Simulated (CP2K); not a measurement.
# Core excitations of 1,2,4-triazole

Where do the core excitations of 1,2,4-triazole lie (C K and N K edges), and which settings decide that?

Method: linear-response TDDFT with core-valence separation, all-electron GAPW, in CP2K 2026.2.

Report form: the programs' logs are mostly left out.

### 1. Starting point

Bond lengths: C1–N2 1.366 Å, N2–C3 1.312 Å, C3–N4 1.359 Å, C1–N5 1.336 Å, N4–N5 1.343 Å, C1–H6 1.083 Å, C3–H7 1.080 Å, N4–H8 1.014 Å. Angles: C1–N2–C3 102.9°, N2–C1–N5 115.2°, N2–C1–H6 123.3°, N5–C1–H6 121.5°, N2–C3–N4 109.5°, N2–C3–H7 127.0°, N4–C3–H7 123.5°, C3–N4–N5 111.1°, C3–N4–H8 129.4°, N5–N4–H8 119.5°, C1–N5–N4 101.3°.

### 2. Relaxing the start structure

The start structure is a rough guess, built from the bonding pattern.

File run.inp:

```
&GLOBAL
  PROJECT mol
  RUN_TYPE GEO_OPT
  PRINT_LEVEL LOW
  PREFERRED_DIAG_LIBRARY SCALAPACK
&END GLOBAL
&MOTION
  &GEO_OPT
    OPTIMIZER BFGS
    MAX_ITER 60
    MAX_FORCE 6.0E-4
    MAX_DR 6.0E-3
    RMS_DR 3.0E-3
  &END GEO_OPT
&END MOTION
&FORCE_EVAL
  &DFT
    BASIS_SET_FILE_NAME BASIS_MOLOPT_UZH
    POTENTIAL_FILE_NAME POTENTIAL_UZH
    CHARGE 0
    &MGRID
      CUTOFF 320
      REL_CUTOFF 40
    &END MGRID
    &SCF
      EPS_SCF 1.0E-6
      MAX_SCF 60
    &END SCF
    &XC
      &XC_FUNCTIONAL PBE
      &END XC_FUNCTIONAL
    &END XC
  &END DFT
  &SUBSYS
    &CELL
      ABC 11 11 11
      PERIODIC XYZ
    &END CELL
    &TOPOLOGY
      &CENTER_COORDINATES
      &END CENTER_COORDINATES
    &END TOPOLOGY
    &COORD
      C     1.240000   -0.038400   -0.020100
      N     0.532400    1.129300    0.022800
      C    -0.713200    0.716400    0.030600
      N    -0.741800   -0.641700   -0.006200
      N     0.500500   -1.150500   -0.039200
      H     2.321800   -0.078000   -0.037800
      H    -1.601200    1.331100    0.061000
      H    -1.538600   -1.268200   -0.011100
    &END COORD
    &KIND C
      BASIS_SET TZV2P-MOLOPT-PBE-GTH-q4
      POTENTIAL GTH-PBE-q4
    &END KIND
    &KIND N
      BASIS_SET TZV2P-MOLOPT-PBE-GTH-q5
      POTENTIAL GTH-PBE-q5
    &END KIND
    &KIND H
      BASIS_SET TZV2P-MOLOPT-PBE-GTH-q1
      POTENTIAL GTH-PBE-q1
    &END KIND
  &END SUBSYS
&END FORCE_EVAL
```

Command:

```bash
$ OMP_NUM_THREADS=2 cp2k.psmp -i run.inp -o run.out
```

It took 2.7 min on 2 threads of Arm Neoverse V2, shared host; peak memory 0.73 GiB.

The optimisation converged. Bond lengths (Å): C1–N2 1.370, C1–N5 1.334, N2–C3 1.330, C3–N4 1.358, N4–N5 1.360, C–H 1.085, N–H 1.015.

### 3. C K edge, PBEh(45%), aug-cc-pVDZ

One atom of each bonding pattern is excited: C1 (bonded to 2 N and H) and C3 (bonded to 2 N and H).

File run.inp:

```
&GLOBAL
  PROJECT mol
  RUN_TYPE ENERGY
  PRINT_LEVEL LOW
  PREFERRED_DIAG_LIBRARY SCALAPACK
&END GLOBAL
&FORCE_EVAL
  &DFT
    BASIS_SET_FILE_NAME EMSL_BASIS_SETS
    POTENTIAL_FILE_NAME POTENTIAL
    AUTO_BASIS RI_XAS MEDIUM
    CHARGE 0
    &MGRID
      CUTOFF 300
      REL_CUTOFF 50
      NGRIDS 5
    &END MGRID
    &QS
      METHOD GAPW
    &END QS
    &POISSON
      PERIODIC NONE
      PSOLVER WAVELET
    &END POISSON
    &SCF
      SCF_GUESS ATOMIC
      EPS_SCF 1.0E-07
      MAX_SCF 60
    &END SCF
    &XC
      &XC_FUNCTIONAL
        &HYB_GGA_XC_PBEH
          _BETA 0.45
        &END HYB_GGA_XC_PBEH
      &END XC_FUNCTIONAL
      &HF
        FRACTION 0.45
        &MEMORY
          MAX_MEMORY 3000
        &END MEMORY
      &END HF
    &END XC
    &XAS_TDP
      &DONOR_STATES
        DEFINE_EXCITED BY_INDEX
        ATOM_LIST 1 3
        STATE_TYPES 1s 1s
        N_SEARCH 5
        LOCALIZE
      &END DONOR_STATES
      TAMM_DANCOFF T
      N_EXCITED 30
      GRID C 150 200
      &KERNEL
        RI_REGION 3
        &XC_FUNCTIONAL
          &HYB_GGA_XC_PBEH
            _BETA 0.45
          &END HYB_GGA_XC_PBEH
        &END XC_FUNCTIONAL
        &EXACT_EXCHANGE
          FRACTION 0.45
        &END EXACT_EXCHANGE
      &END KERNEL
    &END XAS_TDP
    &LOCALIZE
    &END LOCALIZE
  &END DFT
  &SUBSYS
    &CELL
      ABC 12 12 12
      PERIODIC NONE
    &END CELL
    &TOPOLOGY
      &CENTER_COORDINATES
      &END CENTER_COORDINATES
    &END TOPOLOGY
    &COORD
      C     1.246974   -0.016613    0.005885
      N     0.521682    1.145161    0.002307
      C    -0.732169    0.701624   -0.002657
      N    -0.741021   -0.656475   -0.000686
      N     0.529657   -1.141344    0.002978
      H     2.332082   -0.040670    0.011289
      H    -1.631881    1.308339   -0.009049
      H    -1.525323   -1.300021   -0.010067
    &END COORD
    &KIND C
      BASIS_SET aug-cc-pVDZ
      POTENTIAL ALL
    &END KIND
    &KIND N
      BASIS_SET aug-cc-pVDZ
      POTENTIAL ALL
    &END KIND
    &KIND H
      BASIS_SET aug-cc-pVDZ
      POTENTIAL ALL
    &END KIND
  &END SUBSYS
&END FORCE_EVAL
```

Wall time 45 s (2 threads); peak memory 1.4 GiB; 76 s of CPU time.

142 basis functions. The leading line of an atom is its first one with 35 % of the strongest within 2.5 eV of its lowest line over the strength cut. The first lines with a strength over 0.0015, states within 0.01 eV together:

```csv
atom,energy (eV),states,"strength, one atom"
C1 (bonded to 2 N and H),282.64,1,0.0580
,285.14,1,0.0030
,285.71,1,0.0078
,286.18,1,0.0052
,287.12,1,0.0041
,287.32,1,0.0032
,288.28,1,0.0017
C3 (bonded to 2 N and H),282.75,1,0.0598
,285.84,1,0.0120
,286.84,1,0.0045
,287.62,1,0.0056
,288.11,1,0.0022
,288.88,1,0.0109
,289.36,1,0.0178
```

On this uncorrected scale the thresholds (GW2X ionisation energy less its shift, from the run below) lie at C1 287.4 and C3 288.2 eV; lines above them are discretised continuum.

Broadened with Gaussians of full width 0.5 eV, alike atoms added (oscillator strength per eV; rows of zeros left out):

```csv
E (eV),sum,C1,C3
282.00,0.001,0.001,0.000
282.25,0.027,0.020,0.007
282.50,0.142,0.087,0.055
282.75,0.207,0.095,0.112
283.00,0.084,0.027,0.057
283.25,0.009,0.002,0.007
284.75,0.001,0.001,0.000
285.00,0.004,0.004,0.000
285.25,0.007,0.006,0.000
285.50,0.017,0.011,0.006
285.75,0.036,0.016,0.020
286.00,0.030,0.013,0.017
286.25,0.014,0.010,0.004
286.50,0.006,0.003,0.003
286.75,0.011,0.003,0.008
287.00,0.017,0.010,0.007
287.25,0.018,0.013,0.005
287.50,0.017,0.006,0.011
287.75,0.013,0.001,0.012
288.00,0.013,0.005,0.008
288.25,0.023,0.019,0.004
288.50,0.028,0.023,0.005
288.75,0.034,0.016,0.018
289.00,0.056,0.031,0.026
289.25,0.067,0.032,0.035
289.50,0.048,0.019,0.029
289.75,0.026,0.010,0.017
290.00,0.048,0.015,0.033
290.25,0.058,0.027,0.031
290.50,0.033,0.018,0.015
290.75,0.017,0.006,0.010
291.00,0.017,0.009,0.008
291.25,0.018,0.012,0.006
291.50,0.019,0.015,0.003
291.75,0.015,0.011,0.004
292.00,0.010,0.003,0.008
292.25,0.019,0.004,0.015
292.50,0.034,0.009,0.025
292.75,0.029,0.013,0.016
293.00,0.013,0.008,0.005
293.25,0.009,0.002,0.008
293.50,0.017,0.001,0.015
293.75,0.019,0.006,0.013
294.00,0.021,0.016,0.005
```

### 4. GW2X correction, C K edge

Changed: GW2X switched on. The orbitals of the earlier run with this functional and basis are copied in, so most of the SCF is skipped.

Edit run.inp of step 3 so:

```diff
@@ -25,3 +25,3 @@
     &SCF
-      SCF_GUESS ATOMIC
+      SCF_GUESS RESTART
       EPS_SCF 1.0E-07
@@ -64,2 +64,4 @@
       &END KERNEL
+      &GW2X
+      &END GW2X
     &END XAS_TDP
```

Elapsed: 16 s, on 2 threads; peak memory 1.3 GiB.

The closing ENERGY line (-240.826 Ha) differs from the SCF total energy (-242.024 Ha); it is printed after the GW2X step and isn't used here.

Against PBEh(45%) in aug-cc-pVDZ, the leading lines move by +5.92 eV (C1, to 288.56) and +5.88 eV (C3, to 288.63).

```csv
atom,GW2X shift (eV),core ionisation energy (eV),leading line (eV),term value (eV)
C1,5.91,293.36,288.56,4.80
C3,5.88,294.10,288.63,5.47
```

### 5. N K edge, PBEh(45%), aug-cc-pVDZ

One atom of each bonding pattern is excited: N2 (bonded to 2 C), N4 (bonded to C, N and H) and N5 (bonded to C and N).

Edit run.inp of step 4 so:

```diff
@@ -45,4 +45,4 @@
         DEFINE_EXCITED BY_INDEX
-        ATOM_LIST 1 3
-        STATE_TYPES 1s 1s
+        ATOM_LIST 2 4 5
+        STATE_TYPES 1s 1s 1s
         N_SEARCH 5
@@ -52,3 +52,3 @@
       N_EXCITED 30
-      GRID C 150 200
+      GRID N 150 200
       &KERNEL
@@ -64,4 +64,2 @@
       &END KERNEL
-      &GW2X
-      &END GW2X
     &END XAS_TDP
```

The job ended after 17 s (2 threads; peak memory 1.3 GiB; 30 s of CPU time).

142 basis functions. The leading line of an atom is its first one with 35 % of the strongest within 2.5 eV of its lowest line over the strength cut. The first lines with a strength over 0.0015, states within 0.01 eV together:

```csv
atom,energy (eV),states,"strength, one atom"
N2 (bonded to 2 C),395.86,1,0.0508
,398.10,1,0.0030
,399.63,1,0.0020
,400.80,1,0.0016
,400.94,1,0.0029
,401.94,1,0.0035
,402.04,1,0.0174
"N4 (bonded to C, N and H)",398.30,1,0.0365
,400.05,1,0.0166
,402.25,1,0.0081
,402.62,1,0.0130
,402.95,1,0.0047
,403.33,1,0.0036
,403.45,1,0.0181
N5 (bonded to C and N),396.20,1,0.0511
,399.53,1,0.0080
,400.38,1,0.0155
,400.72,1,0.0097
,400.89,1,0.0059
,401.41,2,0.0047
,401.86,1,0.0087
```

On this uncorrected scale the thresholds (GW2X ionisation energy less its shift, from the run below) lie at N2 400.6, N4 403.1 and N5 401.5 eV; lines above them are discretised continuum.

Broadened with Gaussians of full width 0.5 eV, alike atoms added (oscillator strength per eV; rows of zeros left out):

```csv
E (eV),sum,N2,N4,N5
395.25,0.002,0.002,0.000,0.000
395.50,0.024,0.023,0.000,0.000
395.75,0.094,0.084,0.000,0.011
396.00,0.139,0.076,0.000,0.063
396.25,0.110,0.018,0.000,0.093
396.50,0.036,0.001,0.000,0.035
396.75,0.003,0.000,0.000,0.003
397.75,0.004,0.001,0.002,0.000
398.00,0.030,0.005,0.025,0.000
398.25,0.071,0.004,0.066,0.000
398.50,0.046,0.001,0.045,0.000
398.75,0.008,0.000,0.008,0.000
399.00,0.001,0.000,0.000,0.001
399.25,0.007,0.001,0.000,0.006
399.50,0.020,0.004,0.001,0.015
399.75,0.027,0.005,0.011,0.011
400.00,0.042,0.002,0.030,0.010
400.25,0.049,0.001,0.020,0.027
400.50,0.043,0.002,0.003,0.037
400.75,0.040,0.007,0.000,0.033
401.00,0.026,0.007,0.000,0.019
401.25,0.013,0.002,0.000,0.010
401.50,0.015,0.002,0.000,0.012
401.75,0.038,0.018,0.003,0.018
402.00,0.073,0.042,0.011,0.020
402.25,0.080,0.042,0.022,0.016
402.50,0.074,0.036,0.031,0.007
402.75,0.055,0.021,0.030,0.004
403.00,0.039,0.012,0.021,0.006
403.25,0.050,0.007,0.032,0.011
403.50,0.054,0.006,0.040,0.008
403.75,0.038,0.008,0.027,0.003
404.00,0.036,0.006,0.027,0.003
404.25,0.028,0.002,0.018,0.008
404.50,0.032,0.001,0.013,0.018
404.75,0.037,0.002,0.007,0.028
405.00,0.034,0.012,0.008,0.015
405.25,0.058,0.031,0.023,0.004
405.50,0.053,0.022,0.029,0.002
405.75,0.023,0.004,0.013,0.006
406.00,0.025,0.003,0.006,0.016
406.25,0.034,0.008,0.009,0.018
406.50,0.031,0.016,0.007,0.008
406.75,0.032,0.027,0.003,0.002
```

### 6. GW2X correction, N K edge

Changed: GW2X switched on. The orbitals of the earlier run with this functional and basis are copied in, so most of the SCF is skipped.

Edit run.inp of step 5 so:

```diff
@@ -64,2 +64,4 @@
       &END KERNEL
+      &GW2X
+      &END GW2X
     &END XAS_TDP
```

It took 18 s on 2 threads; peak memory 1.3 GiB.

The closing ENERGY line (-240.826 Ha) differs from the SCF total energy (-242.024 Ha); it is printed after the GW2X step and isn't used here.

Against PBEh(45%) in aug-cc-pVDZ, the leading lines move by +5.08 eV (N2, to 400.94), +4.88 eV (N4, to 403.18) and +5.04 eV (N5, to 401.24).

```csv
atom,GW2X shift (eV),core ionisation energy (eV),leading line (eV),term value (eV)
N2,5.08,405.68,400.94,4.74
N4,4.87,407.98,403.18,4.80
N5,5.04,406.55,401.24,5.31
```

### 7. Another functional, C K edge

Changed: functional from PBEh(45%) to PBE.

Edit run.inp of step 3 so:

```diff
@@ -31,12 +31,5 @@
       &XC_FUNCTIONAL
-        &HYB_GGA_XC_PBEH
-          _BETA 0.45
-        &END HYB_GGA_XC_PBEH
+        &PBE
+        &END PBE
       &END XC_FUNCTIONAL
-      &HF
-        FRACTION 0.45
-        &MEMORY
-          MAX_MEMORY 3000
-        &END MEMORY
-      &END HF
     &END XC
@@ -56,9 +49,5 @@
         &XC_FUNCTIONAL
-          &HYB_GGA_XC_PBEH
-            _BETA 0.45
-          &END HYB_GGA_XC_PBEH
+          &PBE
+          &END PBE
         &END XC_FUNCTIONAL
-        &EXACT_EXCHANGE
-          FRACTION 0.45
-        &END EXACT_EXCHANGE
       &END KERNEL
```

Run time: 33 s. Hardware: 2 threads; peak memory 0.99 GiB; 53 s of CPU time.

Against PBEh(45%) in aug-cc-pVDZ, the leading line moves by -12.41 eV, to 270.34 eV; the strength of C3's goes from 0.0598 to 0.0216, so the two may not be the same state. For C1 the rule picks another line of the list in the two runs, so no shift is given. The next line of C3 over the strength cut lies 0.26 eV higher, against 3.09.

### 8. Another basis, C K edge

Changed: basis from aug-cc-pVDZ to 6-31G*.

Edit run.inp of step 3 so:

```diff
@@ -88,3 +88,3 @@
     &KIND C
-      BASIS_SET aug-cc-pVDZ
+      BASIS_SET 6-31G*
       POTENTIAL ALL
@@ -92,3 +92,3 @@
     &KIND N
-      BASIS_SET aug-cc-pVDZ
+      BASIS_SET 6-31G*
       POTENTIAL ALL
@@ -96,3 +96,3 @@
     &KIND H
-      BASIS_SET aug-cc-pVDZ
+      BASIS_SET 6-31G*
       POTENTIAL ALL
```

Run time: 27 s. Hardware: 2 threads; peak memory 1 GiB.

Against PBEh(45%) in aug-cc-pVDZ, the leading lines move by +0.04 eV (C1, to 282.68) and +0.05 eV (C3, to 282.80). The next line of C1 over the strength cut lies 2.58 eV higher, against 2.50.

```csv
atom,energy (eV),states,"strength, one atom"
C1 (bonded to 2 N and H),282.68,1,0.0571
,285.26,1,0.0034
,287.26,1,0.0239
,288.27,1,0.0082
C3 (bonded to 2 N and H),282.80,1,0.0593
,287.25,1,0.0307
,288.14,1,0.0119
,289.58,1,0.0172
```

### 9. Another basis, N K edge

Changed: basis from aug-cc-pVDZ to aug-pc-1.

Edit run.inp of step 5 so:

```diff
@@ -25,3 +25,3 @@
     &SCF
-      SCF_GUESS RESTART
+      SCF_GUESS ATOMIC
       EPS_SCF 1.0E-07
@@ -88,3 +88,3 @@
     &KIND C
-      BASIS_SET aug-cc-pVDZ
+      BASIS_SET aug-pc-1
       POTENTIAL ALL
@@ -92,3 +92,3 @@
     &KIND N
-      BASIS_SET aug-cc-pVDZ
+      BASIS_SET aug-pc-1
       POTENTIAL ALL
@@ -96,3 +96,3 @@
     &KIND H
-      BASIS_SET aug-cc-pVDZ
+      BASIS_SET aug-pc-1
       POTENTIAL ALL
```

Elapsed: 46 s, on 2 threads; peak memory 1.4 GiB; 79 s of CPU time.

Against PBEh(45%) in aug-cc-pVDZ, the leading lines move by -0.43 eV (N2, to 395.43), -0.42 eV (N4, to 397.88) and -0.45 eV (N5, to 395.75).

```csv
atom,energy (eV),states,"strength, one atom"
N2 (bonded to 2 C),395.43,1,0.0528
,397.68,1,0.0031
,399.15,1,0.0018
,400.38,1,0.0020
"N4 (bonded to C, N and H)",397.88,1,0.0379
,399.63,1,0.0171
,401.56,1,0.0016
,401.76,1,0.0068
N5 (bonded to C and N),395.75,1,0.0531
,399.08,1,0.0083
,399.89,1,0.0156
,400.22,1,0.0104
```

### 10. The C K edge level by level

```csv
level,exact exchange (%),C1 (eV),C3 (eV)
PBE,0,270.71*,270.34
PBEh(45%),45,282.64,282.75
PBEh(45%) + GW2X,45,288.56,288.63
```

Leading lines; a star marks one with a weaker line over the strength cut below it.

### 11. The N K edge level by level

```csv
level,exact exchange (%),N2 (eV),N4 (eV),N5 (eV)
PBEh(45%),45,395.86,398.30,396.20
PBEh(45%) + GW2X,45,400.94,403.18,401.24
```

Leading lines.

### 12. What came out

```
C 1s ionisation energy, PBEh(45%) + GW2X  : C1 293.36 and C3 294.10 eV
N 1s ionisation energy, PBEh(45%) + GW2X  : N2 405.68, N4 407.98 and N5 406.55 eV
C K edge, leading lines, PBEh(45%) + GW2X : C1 288.56 eV and C3 288.63 eV
N K edge, leading lines, PBEh(45%) + GW2X : N2 400.94 eV, N4 403.18 eV and N5 401.24 eV
```

In words: At PBEh(45%) + GW2X the leading lines run from C1 (bonded to 2 N and H) to C3 (bonded to 2 N and H) over 0.07 eV. At PBEh(45%) + GW2X the leading lines run from N2 (bonded to 2 C) to N4 (bonded to C, N and H) over 2.24 eV. Lines are vertical, at one geometry, with no vibrational structure. GW2X ionisation energies and lines can be off by 1 to 2 eV either way, and a good line position may hide errors that cancel. These values hold no scalar relativity, about 0.1 eV for C 1s. Rydberg lines, and the discretised continuum above threshold, depend on the basis and the box.

[Logs are printed without paths, hosts, clocks, repeated set-up lines and the standing remarks that a program may print on its own settings, such as how far it seeks lower states.]

[Hosts, paths, dates, database ids (printed as entryN), source tags and the programs' standing remarks are cut or masked in the printed files.]
